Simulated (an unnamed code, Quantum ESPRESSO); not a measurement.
## Hf3WO8 in the doped fluorite structure: Hubbard U from linear response

Wanted: U for Hf and W in Hf3WO8 in the doped fluorite structure without fitting to experiment, with its cost and its spread between recipes.

Calculated with Quantum ESPRESSO 7.5; functionals named at each step; plane waves, U on orthogonalised atomic orbitals unless named otherwise, collinear spin, no spin–orbit coupling.

This account leaves out most program logs.

### 1. Set-up

Symmetry: Pm-3m, No. 221, cubic system. Conventional cell: a = 5.015 Å, b = 5.015 Å, c = 5.015 Å, α = 90.00°, β = 90.00°, γ = 90.00°. Nearest to W lie 8 O at 2.15 Å. Nearest to Hf lie 8 O at 2.18 Å. O has 1 W at 2.15 Å and 3 Hf at 2.18 Å nearest. doped fluorite prototype, lattice typed by the model. Farther neighbours and most contacts between anions are not listed.

This cell was built for the study (doped fluorite prototype, lattice typed by the model), not taken from an experiment.

The cell was relaxed beforehand in the unnamed code under PBEsol, from parallel moments.

### 2. The magnetic state

The response depends on the magnetic state, so a state is chosen first, with a typed U.

One start converged, under PBEsol with U = 2.7 eV on Hf d and U = 1.35 eV on W d, ortho-atomic projectors, Quantum ESPRESSO with GBRV potentials.

pw.in reads:

```
&control
  calculation = 'scf'
  prefix = 'pw'
  outdir = './tmp/'
  pseudo_dir = './pseudo/'
  verbosity = 'low'
/
&system
  ibrav = 0
  nat = 12
  ntyp = 3
  ecutwfc = 45
  ecutrho = 360
  nbnd = 61
  occupations = 'smearing'
  smearing = 'fd'
  degauss = 0.00367493
  nspin = 2
  starting_magnetization(2) = 0.0714
/
&electrons
  conv_thr = 3.0e-08
  electron_maxstep = 120
  mixing_beta = 0.3
  mixing_mode = 'plain'
/
ATOMIC_SPECIES
  Hf 178.4900 Hf.upf
  W 183.8400 W.upf
  O 15.9990 O.upf
CELL_PARAMETERS angstrom
  5.01454456 0.00000000 0.00000000
  0.00000000 5.01454456 0.00000000
  0.00000000 0.00000000 5.01454456
ATOMIC_POSITIONS crystal
  Hf 0.00000000 0.50000000 0.50000000
  Hf 0.50000000 0.00000000 0.50000000
  Hf 0.50000000 0.50000000 0.00000000
  W 0.00000000 0.00000000 0.00000000
  O 0.24776886 0.24776886 0.24776886
  O 0.75223114 0.75223114 0.24776886
  O 0.75223114 0.24776886 0.75223114
  O 0.24776886 0.75223114 0.75223114
  O 0.24776886 0.24776886 0.75223114
  O 0.75223114 0.75223114 0.75223114
  O 0.24776886 0.75223114 0.24776886
  O 0.75223114 0.24776886 0.24776886
K_POINTS automatic
  4 4 4 0 0 0
HUBBARD {ortho-atomic}
U Hf-5d 2.7
U W-5d 1.35
```

Run with:

```
$ OMP_NUM_THREADS=1 mpirun -n 16 pw.x -nk 16 -in pw.in > pw.out
```

Elapsed: 56 s, on 16 MPI ranks of Arm Neoverse N1, shared host; peak memory 2.6 GiB.

Spin moment in the sphere by atom:

```
atom  spin moment in the sphere (μB)
  W1                            1.06
 Hf2                            0.01
 Hf3                            0.01
 Hf4                            0.01
  O5                            0.01
  O6                            0.01
  O7                            0.01
  O8                            0.01
  O9                            0.01
 O10                            0.01
 O11                            0.01
 O12                            0.01
```

### 3. Reference state for the response (PBEsol, q = 0 alone, QE, GBRV)

The response needs a tightly converged ground state with the Hubbard machinery on and a vanishing or chosen U.

The potential files are GBRV's for PBEsol; pw.x takes the functional from them.

Changes to pw.in since step 2:

```diff
@@ -13,3 +13,4 @@
   ecutrho = 360
-  nbnd = 61
+  nbnd = 62
+  force_symmorphic = .true.
   occupations = 'smearing'
@@ -18,6 +19,6 @@
   nspin = 2
-  starting_magnetization(2) = 0.0714
+  starting_magnetization(2) = 0.0857
 /
 &electrons
-  conv_thr = 3.0e-08
+  conv_thr = 3.0e-11
   electron_maxstep = 120
@@ -50,3 +51,3 @@
 HUBBARD {ortho-atomic}
-U Hf-5d 2.7
-U W-5d 1.35
+U Hf-5d 1e-08
+U W-5d 1e-08
```

Elapsed: 66 s, on 16 MPI ranks; peak memory 2.7 GiB; 17 min of CPU time.

This step gave:

```
magnetization  : 2 μB
final state    : ferromagnetic
largest moment : 1.036 μB
```

### 4. Reference state for the response, fixed occupations (PBEsol, q = 0 alone, QE, GBRV)

hp.x divides by the density of states at the Fermi energy when occupations are smeared, so a state with whole occupations is run again with fixed ones.

Changes to pw.in since step 3:

```diff
@@ -15,7 +15,5 @@
   force_symmorphic = .true.
-  occupations = 'smearing'
-  smearing = 'fd'
-  degauss = 0.00367493
+  occupations = 'fixed'
+  tot_magnetization = 2
   nspin = 2
-  starting_magnetization(2) = 0.0857
 /
@@ -26,2 +24,4 @@
   mixing_mode = 'plain'
+  startingpot = 'file'
+  startingwfc = 'file'
 /
```

The job ended after 22 s (16 MPI ranks; peak memory 2.5 GiB; 5.8 min of CPU time).

Read from the output:

* magnetization: 2 μB
* final state: ferromagnetic
* largest moment: 1.036 μB

### 5. PBEsol, q = 0 alone, QE, GBRV

The cheapest recipe shifts the site in the one cell. hp.x does this by perturbation theory on a saved ground state with a vanishing U.

hp.in reads:

```
&inputhp
  prefix = 'pw'
  outdir = './tmp/'
  nq1 = 1, nq2 = 1, nq3 = 1
  conv_thr_chi = 1.0e-06
  iverbosity = 2
/
```

Run with:

```
$ OMP_NUM_THREADS=1 mpirun -n 16 hp.x -nk 16 -in hp.in > hp.out
```

Wall time 13 min (16 MPI ranks); peak memory 4 GiB.

Bare and screened response, and U:

```
               site  electrons  χ₀ (1/eV)  χ (1/eV)  U (eV)
Hf (site 1 of hp.x)      1.884    -0.2533   -0.1451    2.94
Hf (site 2 of hp.x)      1.884    -0.2533   -0.1451    2.94
Hf (site 3 of hp.x)      1.884    -0.2533   -0.1451    2.94
 W (site 4 of hp.x)      4.066    -0.2996   -0.1533    3.18
```

For Hf the on-site elements alone give 1/χ₀ − 1/χ = 2.94 eV, and the program reports 2.94 eV from the full matrices.

U on Hf is 2.94 eV. All images of the site are shifted together here, so the value is not converged.

The response is measured on a state that is ferromagnetic, 1.0 μB.

### 6. SCF at the computed U (PBEsol+U (2.94/3.18 eV, computed), QE, GBRV)

A last run at the computed value shows what it does to the state.

Changes to pw.in since step 4:

```diff
@@ -14,9 +14,10 @@
   nbnd = 62
-  force_symmorphic = .true.
-  occupations = 'fixed'
-  tot_magnetization = 2
+  occupations = 'smearing'
+  smearing = 'fd'
+  degauss = 0.00367493
   nspin = 2
+  starting_magnetization(2) = 0.0857
 /
 &electrons
-  conv_thr = 3.0e-11
+  conv_thr = 3.0e-08
   electron_maxstep = 120
@@ -24,4 +25,2 @@
   mixing_mode = 'plain'
-  startingpot = 'file'
-  startingwfc = 'file'
 /
@@ -51,3 +50,3 @@
 HUBBARD {ortho-atomic}
-U Hf-5d 1e-08
-U W-5d 1e-08
+U Hf-5d 2.94
+U W-5d 3.18
```

Run with:

```
$ OMP_NUM_THREADS=1 mpirun -n 16 pw.x -nk 16 -in pw.in > pw.out
```

Elapsed: 68 s, on 16 MPI ranks; peak memory 2.8 GiB.

Numbers from this step:

| Quantity | Value |
| --- | --- |
| magnetization | 2 μB |
| final state | ferromagnetic |
| largest moment | 1.085 μB |

### 7. Reference state for the response (PBEsol, q-mesh 2×2×2, with V, QE, GBRV)

Changes to pw.in since step 6:

```diff
@@ -14,2 +14,3 @@
   nbnd = 62
+  force_symmorphic = .true.
   occupations = 'smearing'
@@ -21,3 +22,3 @@
 &electrons
-  conv_thr = 3.0e-08
+  conv_thr = 3.0e-11
   electron_maxstep = 120
@@ -50,3 +51,13 @@
 HUBBARD {ortho-atomic}
-U Hf-5d 2.94
-U W-5d 3.18
+V Hf-5d Hf-5d 1 1 1e-08
+V Hf-5d Hf-5d 2 2 1e-08
+V Hf-5d Hf-5d 3 3 1e-08
+V W-5d W-5d 4 4 1e-08
+V O-2p O-2p 5 5 1e-08
+V O-2p O-2p 6 6 1e-08
+V O-2p O-2p 7 7 1e-08
+V O-2p O-2p 8 8 1e-08
+V O-2p O-2p 9 9 1e-08
+V O-2p O-2p 10 10 1e-08
+V O-2p O-2p 11 11 1e-08
+V O-2p O-2p 12 12 1e-08
```

It took 89 s on 16 MPI ranks; peak memory 2.8 GiB.

This step gave:

```
magnetization  : 2 μB
final state    : ferromagnetic
largest moment : 1.036 μB
```

### 8. Reference state for the response, fixed occupations (PBEsol, q-mesh 2×2×2, with V, QE, GBRV)

Changes to pw.in since step 7:

```diff
@@ -15,7 +15,5 @@
   force_symmorphic = .true.
-  occupations = 'smearing'
-  smearing = 'fd'
-  degauss = 0.00367493
+  occupations = 'fixed'
+  tot_magnetization = 2
   nspin = 2
-  starting_magnetization(2) = 0.0857
 /
@@ -26,2 +24,4 @@
   mixing_mode = 'plain'
+  startingpot = 'file'
+  startingwfc = 'file'
 /
```

The job ended after 29 s (16 MPI ranks; peak memory 2.8 GiB; 7 min of CPU time).

This step gave:

```
magnetization  : 2 μB
final state    : ferromagnetic
largest moment : 1.036 μB
```

### 9. PBEsol, q-mesh 2×2×2, with V, QE, GBRV

With the ligand p shell among the responding shells, the off-diagonal response gives the inter-site V too, and the on-site U can change with the larger space. hp.x does this by perturbation theory on a saved ground state with a vanishing U.

hp.in reads:

```
&inputhp
  prefix = 'pw'
  outdir = './tmp/'
  nq1 = 2, nq2 = 2, nq3 = 2
  conv_thr_chi = 1.0e-06
  iverbosity = 2
/
```

Run with:

```
$ OMP_NUM_THREADS=1 mpirun -n 16 hp.x -nk 16 -in hp.in > hp.out
```

Elapsed: 2.1 h, on 16 MPI ranks; peak memory 4.7 GiB.

Site by site:

```
               site  electrons  χ₀ (1/eV)  χ (1/eV)  U (eV)
Hf (site 1 of hp.x)      1.884    -0.2550   -0.1458    3.10
Hf (site 2 of hp.x)      1.884    -0.2550   -0.1458    3.10
Hf (site 3 of hp.x)      1.884    -0.2550   -0.1458    3.10
 W (site 4 of hp.x)      4.066    -0.3034   -0.1541    3.39
 O (site 5 of hp.x)      4.780    -0.1628  -0.06650    9.29
 O (site 6 of hp.x)      4.780    -0.1628  -0.06650    9.29
 O (site 7 of hp.x)      4.780    -0.1628  -0.06650    9.29
 O (site 8 of hp.x)      4.780    -0.1628  -0.06650    9.29
 O (site 9 of hp.x)      4.780    -0.1628  -0.06650    9.29
O (site 10 of hp.x)      4.780    -0.1628  -0.06650    9.29
O (site 11 of hp.x)      4.780    -0.1628  -0.06650    9.29
O (site 12 of hp.x)      4.780    -0.1628  -0.06650    9.29
```

For Hf the on-site elements alone give 1/χ₀ − 1/χ = 2.94 eV, and the program reports 3.10 eV from the full matrices.

Inter-site terms:

```
pair  distance (Å)  V (eV)
Hf–O          2.18    0.55
```

Hubbard_parameters.dat:

```text
=-------------------------------------------------------------------------------=

                                 Hubbard U parameters:

       site n.  type  label  spin  new_type  new_label  manifold  Hubbard U (eV)
         1        1   Hf       0      1         Hf         5d       3.1011
         2        1   Hf       0      1         Hf         5d       3.1011
         3        1   Hf       0      1         Hf         5d       3.1011
         4        2   W        1      2         W          5d       3.3883
         5        3   O        0      3         O          2p       9.2850
         6        3   O        0      3         O          2p       9.2850
         7        3   O        0      3         O          2p       9.2850
         8        3   O        0      3         O          2p       9.2850
         9        3   O        0      3         O          2p       9.2850
        10        3   O        0      3         O          2p       9.2850
        11        3   O        0      3         O          2p       9.2850
        12        3   O        0      3         O          2p       9.2850

  =-------------------------------------------------------------------------------=

                           Hubbard V parameters:
                      (adapted for a supercell 3x3x3)

            Atom 1     Atom 2    Distance (Bohr)  Hubbard V (eV)

             1 Hf       1 Hf        0.000000        3.1011
             1 Hf      72 O         4.115630        0.5452
             1 Hf      67 O         4.115630        0.5452
             1 Hf      66 O         4.115630        0.5452
             1 Hf      70 O         4.115630        0.5452
             1 Hf       5 O         4.115630        0.5452
             1 Hf      11 O         4.115630        0.5452
             1 Hf       9 O         4.115630        0.5452
             1 Hf       8 O         4.115630        0.5452
             1 Hf     208 W         6.700626       -0.0320
             1 Hf     196 W         6.700626       -0.0320
             1 Hf      63 Hf        6.700626       -0.0351
             1 Hf     172 W         6.700626       -0.0320
             1 Hf      62 Hf        6.700626       -0.0351
             1 Hf       4 W         6.700626       -0.0320
             1 Hf       3 Hf        6.700626       -0.0351
             1 Hf       2 Hf        6.700626       -0.0351
             1 Hf     194 Hf        6.700626       -0.0351
             1 Hf     171 Hf        6.700626       -0.0351
             1 Hf      98 Hf        6.700626       -0.0351
             1 Hf      75 Hf        6.700626       -0.0351
             1 Hf     197 O         7.838118       -0.0649
             1 Hf     173 O         7.838118       -0.0649
             1 Hf     164 O         7.838118       -0.0649
             1 Hf     143 O         7.838118       -0.0649
             1 Hf     108 O         7.838118       -0.0649
             1 Hf      84 O         7.838118       -0.0649
             1 Hf      55 O         7.838118       -0.0649
             1 Hf      34 O         7.838118       -0.0649
             1 Hf     201 O         7.838118       -0.0649
             1 Hf     179 O         7.838118       -0.0649
             1 Hf     165 O         7.838118       -0.0649
             1 Hf     140 O         7.838118       -0.0649
             1 Hf     103 O         7.838118       -0.0649
             1 Hf      78 O         7.838118       -0.0649
             1 Hf      58 O         7.838118       -0.0649
             1 Hf      30 O         7.838118       -0.0649
             1 Hf      71 O         7.889074       -0.0759
             1 Hf      69 O         7.889074       -0.0759
             1 Hf      68 O         7.889074       -0.0759
             1 Hf      65 O         7.889074       -0.0759
             1 Hf      12 O         7.889074       -0.0759
             1 Hf      10 O         7.889074       -0.0759
             1 Hf       7 O         7.889074       -0.0759
             1 Hf       6 O         7.889074       -0.0759
```

U on Hf is 3.10 eV. No earlier run differs from this one in a single respect, so no shift is read off.

The response is measured on a state that is ferromagnetic, 1.0 μB.

(Part 1 of 2 ends here.)

[Logs and program files are shortened in this print: banners, set-up blocks, solver, clock and traceback lines can be left out without a mark of their own.]

[Logs are printed without paths, hosts, clocks, repeated set-up lines and the standing remarks that a program may print on its own settings, such as how far it seeks lower states.]

[Hosts, paths, dates, database ids (printed as entryN), source tags and the programs' standing remarks are cut or masked in the printed files.]

[Where a cell is said to come from a database of computed structures, the database is the Materials Project.]
